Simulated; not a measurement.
Records of electronic-structure calculations.

```
! title: BiBr3 monolayer in a perpendicular field
! method: plane-wave DFT, PBE-D3(BJ), built-in PAW (and 1 further level or step)
! program: unnamed code
! settings of one run: cutoff 420 eV, 12×12×1 k-mesh, smearing width 0.02585 eV, 1 layers, stack BiBr3 monolayer
! cost: 4 runs, 2.8 min in all on 4 threads of Arm Neoverse V2, shared host (the runs of this entry)
! notes: The program’s warnings: xc potential rough in thin density. Semilocal functionals give gaps that are too small, and excitons are not included. Spin-orbit coupling is left out, which matters for the bands of elements this heavy.
! gap without field: 2.98 eV
! ionisation energy, upper face: 7.17 eV
! electron affinity, upper face: 4.19 eV
! equivalent conductor thickness, atoms held: 4.89 Å
CELL_PARAMETERS angstrom
7.16160 0.00000 0.00000
-3.58080 6.20213 0.00000
0.00000 0.00000 21.35465
ATOMIC_POSITIONS crystal
Br 0.65689 0.00000 0.42145
Br 0.00000 0.65689 0.42145
Br 0.34311 0.34311 0.42145
Bi 0.33333 0.66667 0.50000
Bi 0.66667 0.33333 0.50000
Br 0.34311 0.00000 0.57855
Br 0.00000 0.34311 0.57855
Br 0.65689 0.65689 0.57855
```

[Logs are printed without paths, hosts, clocks, repeated set-up lines and the standing remarks that a program may print on its own settings, such as how far it seeks lower states.]

[Hosts, paths, dates, database ids (printed as entryN), source tags and the programs' standing remarks are cut or masked in the printed files.]

[Maps of the electrostatic potential energy from the program leave out the sawtooth potential of an applied field or a dipole correction, so their vacuum need not be flat; planar profiles and work functions include it.]
